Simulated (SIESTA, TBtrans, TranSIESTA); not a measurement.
# 3 layers of LiF(001) between Ag(100) leads (relaxed at zero bias, lead layers held): electron transport

Aim: how much does the transmission of 3 layers of LiF(001) between Ag(100) leads (relaxed at zero bias, lead layers held) hang on the level of theory, and what does each level cost? The current runs along the third cell vector; the first and last atoms are layers of the leads.

Program: SIESTA 5.4.2, TranSIESTA 5.4.2 and TBtrans 5.4.2. Level of theory: PBE, numerical atomic orbitals (DZP), PseudoDojo norm-conserving files converted to PSML; other levels are named step by step, in the first sound run; inputs show where later runs differ. Results are calculated unless marked as measured.

This is a report of a sequence of runs, with most program output left out.

**1. Set-up**

The cell holds 19 atoms: 13 Ag, 3 F and 3 Li. Its edges and angles: a = 2.934 Å, b = 2.934 Å, c = 34.400 Å, α = 90.0°, β = 90.0°, γ = 90.0°. Regions: left electrode layer, 4 atoms (4 Ag); scattering region, 11 atoms (5 Ag, 3 F and 3 Li); right electrode layer, 4 atoms (4 Ag). The structure's axis is c.

**2. Relaxation with the leads held**

The cell was put together by a script, and a conductance hangs on how the channel binds, so the channel relaxes first, in a cell of fixed length. The input lists the atoms that are held; the electrode layers are among them, since they must match the electrode run.

The input, RELAX.fdf:

```
SystemLabel RELAX
NumberOfAtoms 19
NumberOfSpecies 3
%block ChemicalSpeciesLabel
  1 47 Ag
  2 9 F
  3 3 Li
%endblock ChemicalSpeciesLabel
LatticeConstant 1.0 Ang
%block LatticeVectors
  2.934493 0.000000 0.000000
  0.000000 2.934493 0.000000
  0.000000 0.000000 34.400000
%endblock LatticeVectors
AtomicCoordinatesFormat Ang
%block AtomicCoordinatesAndAtomicSpecies
  0.000000 0.000000 1.037500 1
  1.467247 1.467247 3.112500 1
  0.000000 0.000000 5.187500 1
  1.467247 1.467247 7.262500 1
  0.000000 0.000000 9.337500 1
  1.467247 1.467247 11.412500 1
  1.467247 1.467247 14.112500 2
  0.000000 0.000000 14.112500 3
  0.000000 0.000000 16.162500 2
  1.467247 1.467247 16.162500 3
  1.467247 1.467247 18.212500 2
  0.000000 0.000000 18.212500 3
  1.467247 1.467247 20.912500 1
  0.000000 0.000000 22.987500 1
  1.467247 1.467247 25.062500 1
  0.000000 0.000000 27.137500 1
  1.467247 1.467247 29.212500 1
  0.000000 0.000000 31.287500 1
  1.467247 1.467247 33.362500 1
%endblock AtomicCoordinatesAndAtomicSpecies
XC.Functional GGA
XC.Authors PBE
PAO.BasisSize DZP
PAO.EnergyShift 0.01 Ry
PAO.SplitNorm 0.15
Mesh.Cutoff 250 Ry
ElectronicTemperature 800 K
Spin non-polarized
MaxSCFIterations 70
SCF.MustConverge true
SCF.DM.Tolerance 0.001
SCF.H.Tolerance 0.01 eV
SCF.Mixer.Method Pulay
SCF.Mixer.Weight 0.05
SCF.Mixer.History 10
WriteMullikenPop 1
PAO.Polarization.NonPerturbative true
%block kgrid.MonkhorstPack
  6 0 0 0.0
  0 6 0 0.0
  0 0 2 0.0
%endblock kgrid.MonkhorstPack
Diag.ParallelOverK true
MD.TypeOfRun Broyden
MD.Steps 16
MD.MaxForceTol 0.08 eV/Ang
MD.MaxDispl 0.15 Ang
Geometry.Must.Converge false
WriteForces true
WriteMDXmol true
%block Geometry.Constraints
  atom [1 -- 4]
  atom [16 -- 19]
%endblock Geometry.Constraints
```

Command:

```console
> OMP_NUM_THREADS=1 mpirun -n 4 siesta RELAX.fdf > relax.out
```

It took 97 s on 4 MPI ranks of Arm Neoverse V2, shared host; peak memory 0.98 GiB.

Relaxation path:

| step | energy less that of the first step (eV) |
| --- | --- |
| 1 | 0.0000 |
| 2 | -0.0036 |
| 3 | -0.0177 |

The atoms that moved most (Å):

| atom | dx | dy | dz | length |
| --- | --- | --- | --- | --- |
| Ag13 | 0.000 | 0.000 | 0.032 | 0.032 |
| Ag6 | 0.000 | 0.000 | -0.032 | 0.032 |
| Ag5 | 0.000 | 0.000 | 0.029 | 0.029 |
| Ag14 | 0.000 | 0.000 | -0.028 | 0.028 |
| Li8 | 0.000 | 0.000 | 0.027 | 0.027 |
| Li12 | 0.000 | 0.000 | -0.027 | 0.027 |
| F7 | 0.000 | 0.000 | 0.022 | 0.022 |
| F11 | 0.000 | 0.000 | -0.021 | 0.021 |

The relaxed structure:

```cif
data_structure
_symmetry_space_group_name_H-M 'P 1'
_symmetry_Int_Tables_number 1
_cell_length_a 2.9345
_cell_length_b 2.9345
_cell_length_c 34.4000
_cell_angle_alpha 90.000
_cell_angle_beta 90.000
_cell_angle_gamma 90.000
_cell_volume 296.23
loop_
_atom_site_label
_atom_site_type_symbol
_atom_site_fract_x
_atom_site_fract_y
_atom_site_fract_z
_atom_site_occupancy
Ag1 Ag 0.00000 0.00000 0.03016 1
Ag2 Ag 0.50000 0.50000 0.09048 1
Ag3 Ag 0.00000 0.00000 0.15080 1
Ag4 Ag 0.50000 0.50000 0.21112 1
Ag5 Ag 0.00000 0.00000 0.27227 1
Ag6 Ag 0.50000 0.50000 0.33083 1
F7 F 0.50000 0.50000 0.41088 1
Li8 Li 0.00000 0.00000 0.41103 1
F9 F 0.00000 0.00000 0.46983 1
Li10 Li 0.50000 0.50000 0.46983 1
F11 F 0.50000 0.50000 0.52883 1
Li12 Li 0.00000 0.00000 0.52865 1
Ag13 Ag 0.50000 0.50000 0.60886 1
Ag14 Ag 0.00000 0.00000 0.66744 1
Ag15 Ag 0.50000 0.50000 0.72862 1
Ag16 Ag 0.00000 0.00000 0.78888 1
Ag17 Ag 0.50000 0.50000 0.84920 1
Ag18 Ag 0.00000 0.00000 0.90952 1
Ag19 Ag 0.50000 0.50000 0.96984 1
```

This step gave:

- free energy: -57431.2743 eV
- Fermi energy: -3.173 eV
- orbitals: 304
- largest force component on a free atom: 0.07060 eV/Å
- geometry steps: 4

The path lists 3 of the run's 4 geometries; the energy of the last one is missing from the table. From the first geometry to the last the energy changes by -0.0195 eV.

**3. Bulk run of the lead**

This step: PBE, numerical atomic orbitals (DZP), PseudoDojo norm-conserving files converted to PSML; periodic bulk run (SIESTA 5.4.2).

System of this step: principal layer of the lead. Symmetry: Fm-3m, No. 225, cubic system. Conventional cell: a = 4.150 Å, b = 4.150 Å, c = 4.150 Å, α = 90.00°, β = 90.00°, γ = 90.00°. Ag has 12 Ag at 2.93 Å nearest.

First the electrode alone: a periodic run of one principal layer, saved for the self-energies. Its Fermi level is the reference for all that follows.

The input, ELEC.fdf:

```
SystemLabel ELEC
NumberOfAtoms 4
NumberOfSpecies 3
%block ChemicalSpeciesLabel
  1 47 Ag
  2 9 F
  3 3 Li
%endblock ChemicalSpeciesLabel
LatticeConstant 1.0 Ang
%block LatticeVectors
  2.934493 0.000000 0.000000
  0.000000 2.934493 0.000000
  0.000000 0.000000 8.300000
%endblock LatticeVectors
AtomicCoordinatesFormat Ang
%block AtomicCoordinatesAndAtomicSpecies
  0.000000 0.000000 1.037500 1
  1.467247 1.467247 3.112500 1
  0.000000 0.000000 5.187500 1
  1.467247 1.467247 7.262500 1
%endblock AtomicCoordinatesAndAtomicSpecies
XC.Functional GGA
XC.Authors PBE
PAO.BasisSize DZP
PAO.EnergyShift 0.01 Ry
PAO.SplitNorm 0.15
Mesh.Cutoff 300 Ry
ElectronicTemperature 300 K
Spin non-polarized
MaxSCFIterations 200
SCF.MustConverge true
SCF.DM.Tolerance 0.0001
SCF.H.Tolerance 0.001 eV
SCF.Mixer.Method Pulay
SCF.Mixer.Weight 0.05
SCF.Mixer.History 10
WriteMullikenPop 1
PAO.Polarization.NonPerturbative true
%block kgrid.MonkhorstPack
  10 0 0 0.0
  0 10 0 0.0
  0 0 12 0.0
%endblock kgrid.MonkhorstPack
Diag.ParallelOverK true
TS.HS.Save true
TS.DE.Save true
```

Command:

```console
> OMP_NUM_THREADS=1 mpirun -n 4 siesta ELEC.fdf > dzp.lead.out
```

It took 14 s on 4 MPI ranks; peak memory 0.71 GiB.

Numbers from this step:

* free energy: -16868.5318 eV
* Fermi energy: -2.115 eV
* orbitals: 76
* largest coupling past the next principal layer: 0 eV

SIESTA lists orbital radii in bohr. The longest on the lead's atoms, 6.90 bohr, is 3.65 Å, so two such orbitals overlap up to 7.30 Å; the nearest atoms of layers two apart are 10.58 Å apart. The projectors of the pseudopotentials let the Hamiltonian reach a little farther than the overlap.

A principal layer may touch only the next one. The stored Hamiltonian has no element past the next layer.

**4. Self-consistent junction, 0 V**

This step: PBE, numerical atomic orbitals (DZP), PseudoDojo norm-conserving files converted to PSML; open system by non-equilibrium Green functions (TranSIESTA 5.4.2).

System of this step: 3 layers of LiF(001) between Ag(100) leads as built, then relaxed. The cell holds 19 atoms: 13 Ag, 3 F and 3 Li. Cell: a = 2.934 Å, b = 2.934 Å, c = 34.400 Å, α = 90.0°, β = 90.0°, γ = 90.0°. Regions: left electrode layer, 4 atoms (4 Ag); scattering region, 11 atoms (5 Ag, 3 F and 3 Li); right electrode layer, 4 atoms (4 Ag). The structure's axis is c.

Now the junction itself. A periodic cycle gives a start, then the density is found from Green functions with open boundaries, summed on a complex contour that starts below the deepest valence shell.

The input, DEV.fdf:

```
SystemLabel DEV
NumberOfAtoms 19
NumberOfSpecies 3
%block ChemicalSpeciesLabel
  1 47 Ag
  2 9 F
  3 3 Li
%endblock ChemicalSpeciesLabel
LatticeConstant 1.0 Ang
%block LatticeVectors
  2.934493 0.000000 0.000000
  0.000000 2.934493 0.000000
  0.000000 0.000000 34.400000
%endblock LatticeVectors
AtomicCoordinatesFormat Ang
%block AtomicCoordinatesAndAtomicSpecies
  0.000000 0.000000 1.037500 1
  1.467247 1.467247 3.112500 1
  0.000000 0.000000 5.187500 1
  1.467247 1.467247 7.262500 1
  0.000000 0.000000 9.366077 1
  1.467247 1.467247 11.380428 1
  1.467247 1.467247 14.134349 2
  -0.000000 -0.000000 14.139501 3
  0.000000 0.000000 16.162183 2
  1.467247 1.467247 16.162270 3
  1.467247 1.467247 18.191586 2
  0.000000 0.000000 18.185636 3
  1.467247 1.467247 20.944705 1
  0.000000 0.000000 22.959922 1
  1.467247 1.467247 25.064441 1
  0.000000 0.000000 27.137500 1
  1.467247 1.467247 29.212500 1
  0.000000 0.000000 31.287500 1
  1.467247 1.467247 33.362500 1
%endblock AtomicCoordinatesAndAtomicSpecies
XC.Functional GGA
XC.Authors PBE
PAO.BasisSize DZP
PAO.EnergyShift 0.01 Ry
PAO.SplitNorm 0.15
Mesh.Cutoff 300 Ry
ElectronicTemperature 300 K
Spin non-polarized
MaxSCFIterations 200
SCF.MustConverge true
SCF.DM.Tolerance 0.002
SCF.H.Tolerance 0.03 eV
TS.SCF.DM.Tolerance 0.0001
TS.SCF.H.Tolerance 2.205e-04 Ry
SCF.Mixer.Method Pulay
SCF.Mixer.Weight 0.05
SCF.Mixer.History 10
WriteMullikenPop 1
PAO.Polarization.NonPerturbative true
%block kgrid.MonkhorstPack
  10 0 0 0.0
  0 10 0 0.0
  0 0 2 0.0
%endblock kgrid.MonkhorstPack
%block TS.Elecs
  Left
  Right
%endblock TS.Elecs
%block TS.Elec.Left
  HS ELEC.TSHS
  DM-init bulk
  chemical-potential Left
  semi-inf-direction -A3
  electrode-position 1
  bulk true
  Eta 0.0001 eV
  Out-of-core true
  tbt.Out-of-core false
%endblock TS.Elec.Left
%block TS.Elec.Right
  HS ELEC.TSHS
  DM-init bulk
  chemical-potential Right
  semi-inf-direction +A3
  electrode-position end -1
  bulk true
  Eta 0.0001 eV
  Out-of-core true
  tbt.Out-of-core false
%endblock TS.Elec.Right
%block TS.ChemPots
  Left
  Right
%endblock TS.ChemPots
%block TS.ChemPot.Left
  mu V/2
  contour.eq
    begin
      C-Left
      T-Left
    end
%endblock TS.ChemPot.Left
%block TS.Contour.C-Left
  part circle
  from -110.0 eV + V/2 to -10 kT + V/2
  points 40
  method g-legendre
%endblock TS.Contour.C-Left
%block TS.Contour.T-Left
  part tail
  from prev to inf
  points 10
  method g-fermi
%endblock TS.Contour.T-Left
%block TS.ChemPot.Right
  mu -V/2
  contour.eq
    begin
      C-Right
      T-Right
    end
%endblock TS.ChemPot.Right
%block TS.Contour.C-Right
  part circle
  from -110.0 eV - V/2 to -10 kT - V/2
  points 40
  method g-legendre
%endblock TS.Contour.C-Right
%block TS.Contour.T-Right
  part tail
  from prev to inf
  points 10
  method g-fermi
%endblock TS.Contour.T-Right
TS.Elecs.Neglect.Principal true
TS.Contours.Eq.Pole 2.5 eV
%block TS.Contours.nEq
  neq
%endblock TS.Contours.nEq
%block TS.Contour.nEq.neq
  part line
  from -|V|/2 - 5 kT to |V|/2 + 5 kT
  delta 0.02 eV
  method mid-rule
%endblock TS.Contour.nEq.neq
Diag.ParallelOverK true
SaveElectrostaticPotential true
DM.UseSaveDM true
SolutionMethod transiesta
TS.Voltage 0 eV
TS.SCF.dQ.Converge false
TS.Contours.nEq.Eta 0.005 eV
```

Command:

```console
> OMP_NUM_THREADS=1 mpirun -n 4 siesta DEV.fdf > dzp.scf0.out
```

Run time: 19 min. Hardware: 4 MPI ranks; peak memory 1 GiB.

The cycle did not converge within its cap.

**5. Self-consistent junction, 0 V, case periodic cell**

This step: PBE, numerical atomic orbitals (DZP), PseudoDojo norm-conserving files converted to PSML; periodic run of the junction (SIESTA 5.4.2).

Changed here: periodic cell. A periodic run needs no contour and no self-energies in its cycle; at zero bias it agrees with the open one where the leads screen well.

Edit DEV.fdf of step 4 so:

```diff
@@ -46,6 +46,4 @@
 SCF.MustConverge true
-SCF.DM.Tolerance 0.002
-SCF.H.Tolerance 0.03 eV
-TS.SCF.DM.Tolerance 0.0001
-TS.SCF.H.Tolerance 2.205e-04 Ry
+SCF.DM.Tolerance 0.0001
+SCF.H.Tolerance 0.001 eV
 SCF.Mixer.Method Pulay
@@ -144,5 +142,3 @@
 DM.UseSaveDM true
-SolutionMethod transiesta
-TS.Voltage 0 eV
-TS.SCF.dQ.Converge false
-TS.Contours.nEq.Eta 0.005 eV
+SolutionMethod diagon
+TS.HS.Save true
```

Command:

```console
> OMP_NUM_THREADS=1 mpirun -n 4 siesta DEV.fdf > periodic.scf0.out
```

Run time: 89 s. Hardware: 4 MPI ranks; peak memory 1 GiB.

Counted from each run's Fermi level, the end layer's on-site energies lie 0.0078 eV from those of the bulk electrode, a small step on average.

**6. T(E) at 0 V**

This step: PBE, numerical atomic orbitals (DZP), PseudoDojo norm-conserving files converted to PSML; Hamiltonian of the periodic cell between leads' self-energies (TBtrans 5.4.2).

With the Hamiltonian fixed, the transmission follows on an energy grid along the real axis; no further self-consistency is needed.

The input, TBT.fdf:

```
TS.Voltage 0 eV
TBT.HS DEV.TSHS
%block TBT.k
  18 0 0 0.0
  0 18 0 0.0
  0 0 1 0.0
%endblock TBT.k
%block TBT.Contour.line
  from -0.62 eV to 0.62 eV
  delta 0.04 eV
  method mid-rule
%endblock TBT.Contour.line
TBT.T.Bulk true
TBT.DOS.Gf true
TBT.T.Eig 0
TBT.Elecs.Eta 0.0001 eV
%include DEV.fdf
```

Command:

```console
> OMP_NUM_THREADS=1 mpirun -n 4 tbtrans TBT.fdf > periodic.tbt0.out
```

The job ended after 57 s (4 MPI ranks; peak memory 0.18 GiB).

Numbers from this step:

```
transmission at the Fermi level : 6.05e-5
open channels of the lead       : 0.9041
conductance                     : 6.06e-5 G₀
conductance per area            : 5.45e10 S/m²
thermopower                     : 3.914 μV/K
```

One spin. The transmission by energy, zero at the Fermi level:

| energy (eV) | transmission |
| --- | --- |
| -0.600 | 8.9e-5 |
| -0.560 | 8.8e-5 |
| -0.480 | 8.5e-5 |
| -0.440 | 8.3e-5 |
| -0.360 | 7.8e-5 |
| -0.320 | 7.6e-5 |
| -0.240 | 7.1e-5 |
| -0.200 | 6.9e-5 |
| -0.160 | 6.7e-5 |
| -0.080 | 6.3e-5 |
| -0.040 | 6.2e-5 |
| 0.000 | 6.0e-5 |
| 0.040 | 5.9e-5 |
| 0.080 | 5.8e-5 |
| 0.160 | 5.7e-5 |
| 0.200 | 5.6e-5 |
| 0.240 | 5.6e-5 |
| 0.320 | 5.5e-5 |
| 0.360 | 5.5e-5 |
| 0.440 | 5.2e-5 |
| 0.480 | 5.2e-5 |
| 0.560 | 5.3e-5 |
| 0.600 | 5.5e-5 |

At the mean Fermi level; k in fractions of b1, b2. Transmission by k, the first 40 of 164 rows:

| k1 | k2 | weight | t |
| --- | --- | --- | --- |
| -0.4444 | 0 | 0.006173 | 2.89e-6 |
| -0.3889 | 0 | 0.006173 | 2.84e-5 |
| -0.3333 | 0 | 0.006173 | 4.96e-5 |
| -0.2778 | 0 | 0.006173 | 3.92e-5 |
| -0.2222 | 0 | 0.006173 | 2.79e-4 |
| -0.1667 | 0 | 0.006173 | 1.84e-4 |
| -0.1111 | 0 | 0.006173 | 3.82e-4 |
| -0.05556 | 0 | 0.006173 | 6.95e-4 |
| 0 | 0 | 0.003086 | 8.69e-4 |
| 0.5 | 0 | 0.003086 | 4.37e-10 |
| -0.4444 | 0.05556 | 0.006173 | 3.54e-6 |
| -0.3889 | 0.05556 | 0.006173 | 2.08e-5 |
| -0.3333 | 0.05556 | 0.006173 | 3.98e-5 |
| -0.2778 | 0.05556 | 0.006173 | 3.42e-5 |
| -0.2222 | 0.05556 | 0.006173 | 1.69e-4 |
| -0.1667 | 0.05556 | 0.006173 | 1.58e-4 |
| -0.1111 | 0.05556 | 0.006173 | 3.22e-4 |
| -0.05556 | 0.05556 | 0.006173 | 5.62e-4 |
| 0 | 0.05556 | 0.006173 | 6.95e-4 |
| 0.05556 | 0.05556 | 0.006173 | 5.62e-4 |
| 0.1111 | 0.05556 | 0.006173 | 3.22e-4 |
| 0.1667 | 0.05556 | 0.006173 | 1.58e-4 |
| 0.2222 | 0.05556 | 0.006173 | 1.69e-4 |
| 0.2778 | 0.05556 | 0.006173 | 3.42e-5 |
| 0.3333 | 0.05556 | 0.006173 | 3.98e-5 |
| 0.3889 | 0.05556 | 0.006173 | 2.08e-5 |
| 0.4444 | 0.05556 | 0.006173 | 3.54e-6 |
| 0.5 | 0.05556 | 0.006173 | 6.02e-10 |
| -0.4444 | 0.1111 | 0.006173 | 5.65e-6 |
| -0.3889 | 0.1111 | 0.006173 | 8.08e-6 |
| -0.3333 | 0.1111 | 0.006173 | 2.23e-5 |
| -0.2778 | 0.1111 | 0.006173 | 1.94e-5 |
| -0.2222 | 0.1111 | 0.006173 | 3.54e-5 |
| -0.1667 | 0.1111 | 0.006173 | 8.95e-5 |
| -0.1111 | 0.1111 | 0.006173 | 2.01e-4 |
| -0.05556 | 0.1111 | 0.006173 | 3.22e-4 |
| 0 | 0.1111 | 0.006173 | 3.82e-4 |
| 0.05556 | 0.1111 | 0.006173 | 3.22e-4 |
| 0.1111 | 0.1111 | 0.006173 | 2.01e-4 |
| 0.1667 | 0.1111 | 0.006173 | 8.95e-5 |

Mulliken DOS an atom, one spin over height of the atomic layer and energy from the Fermi level.

log10 of the mean of each cell in states/eV; the least values stand at a floor. Values, 12 rows by 8 columns:
```
-0.8 -0.9 -1.9 -5.9 -1.8 -0.9 -1.0 -0.9
-0.8 -0.9 -1.9 -5.9 -1.9 -0.9 -1.0 -1.0
-0.7 -0.9 -1.8 -5.9 -1.9 -0.9 -1.0 -1.0
-0.5 -1.0 -1.8 -5.9 -1.9 -0.9 -1.0 -1.0
-0.4 -1.0 -1.8 -5.9 -1.9 -0.9 -1.0 -0.9
-0.3 -1.0 -1.8 -5.9 -1.9 -0.9 -1.0 -0.9
-0.2 -1.0 -1.8 -5.9 -1.9 -0.9 -0.9 -0.9
-0.1 -1.1 -1.8 -5.9 -1.9 -0.9 -0.9 -0.9
 0.0 -1.1 -1.8 -5.9 -1.9 -0.9 -0.9 -0.9
 0.0 -1.1 -1.8 -5.9 -2.0 -0.9 -0.8 -0.8
 0.1 -1.1 -1.8 -5.9 -2.0 -0.9 -0.8 -0.8
 0.1 -1.3 -1.8 -5.9 -2.0 -0.9 -0.9 -0.9
```
Columns: height of the atomic layer (Å) from 9.37 to 25.1 (not evenly spaced); rows upwards: energy from the Fermi level (eV) from -0.6 to 0.6.

One spin. Open channels of the lead against energy, zero at the Fermi level:

energy (eV), open channels of the lead and a bar from the least value:
```
   -0.600      0.818 
   -0.560      0.842 #####
   -0.520      0.867 ##########
   -0.480      0.867 ##########
   -0.440      0.867 ##########
   -0.400      0.892 ###############
   -0.360      0.892 ###############
   -0.320      0.892 ###############
   -0.280      0.904 #################
   -0.240      0.904 #################
   -0.200      0.929 ######################
   -0.160      0.929 ######################
   -0.120      0.929 ######################
   -0.080      0.904 ##################
   -0.040      0.904 ##################
    0.000      0.904 ##################
    0.040      0.904 ##################
    0.080      0.929 ######################
    0.120      0.929 #######################
    0.160      0.929 #######################
    0.200      0.929 #######################
    0.240      0.929 #######################
    0.280      0.953 ############################
    0.320      0.953 ############################
    0.360      0.953 ############################
    0.400      0.929 #######################
    0.440      0.953 ############################
    0.480      0.953 ############################
    0.520      0.953 ############################
    0.560      0.966 ##############################
    0.600      0.966 ##############################
```

One spin; device region. Table of density of states, device by energy, zero at the Fermi level; read off at these points:

| energy (eV) | density of states, device (states/eV) |
| --- | --- |
| -0.600 | 1.77 |
| -0.560 | 1.83 |
| -0.520 | 1.90 |
| -0.480 | 1.83 |
| -0.440 | 1.74 |
| -0.360 | 1.65 |
| -0.320 | 1.56 |
| -0.240 | 1.39 |
| -0.200 | 1.34 |
| -0.160 | 1.29 |
| -0.080 | 1.15 |
| -0.040 | 1.09 |
| 0.000 | 1.03 |
| 0.040 | 0.982 |
| 0.080 | 0.954 |
| 0.160 | 0.882 |
| 0.200 | 0.845 |
| 0.240 | 0.810 |
| 0.320 | 0.761 |
| 0.360 | 0.734 |
| 0.440 | 0.697 |
| 0.480 | 0.679 |
| 0.560 | 0.671 |
| 0.600 | 0.677 |

The conductance is 6.1e-5 G0. The thermopower is positive, since T(E) falls through the Fermi level. The layers next to the electrodes carry up to 6.8 times the density of states of their neighbours, as a mean over the energy window, which a clean join to the bulk electrodes would not give, so these densities of states aren't the junction's own. In two junctions of this kind that were run again with their own Hamiltonian in the electrode layers, the excess vanished and the conductance moved by 4 and 5 % (one of them with a smaller broadening too); single k-points can move more. By hand: With G0 = 2e²/h = 77.48 µS, G = 6.1e-5 × 77.48 µS = 0.00470 µS, a resistance of 213 MΩ a cell. Mott's formula S = −(π²k²T/3e) d ln T/dE has the factor 7.33 µV/K × eV at 300 K; T(−0.05 eV) = 6.22e-5 and T(+0.05 eV) = 5.90e-5 give a slope of -0.528 per eV and S ≈ 3.87 µV/K, against 3.91 from the full integral. Per area that is a resistance of 18.3 Ω µm². The largest transmission lies at normal incidence, 8.7e-4.

**7. The junction at zero bias, case basis SZP, periodic cell**

This step: PBE, numerical atomic orbitals (SZP), PseudoDojo norm-conserving files converted to PSML; periodic run of the junction (SIESTA 5.4.2).

Changed here: basis SZP, periodic cell. A smaller basis is cheaper as a rule and a larger one more complete; the conductance shows what that is worth. The electrode was run again at this level first.

Edit DEV.fdf of step 5 so:

```diff
@@ -38,3 +38,3 @@
 XC.Authors PBE
-PAO.BasisSize DZP
+PAO.BasisSize SZP
 PAO.EnergyShift 0.01 Ry
```

Command:

```console
> OMP_NUM_THREADS=1 mpirun -n 4 siesta DEV.fdf > szp.scf0.out
```

Run time: 43 s. Hardware: 4 MPI ranks; peak memory 0.91 GiB.

Counted from each run's Fermi level, the end layer's on-site energies lie 1.9e-4 eV from those of the bulk electrode, a small step on average.

[end of part 1 of 2]

[Logs are printed without paths, hosts, clocks, repeated set-up lines and the standing remarks that a program may print on its own settings, such as how far it seeks lower states.]

[Hosts, paths, dates, database ids (printed as entryN), source tags and the programs' standing remarks are cut or masked in the printed files.]
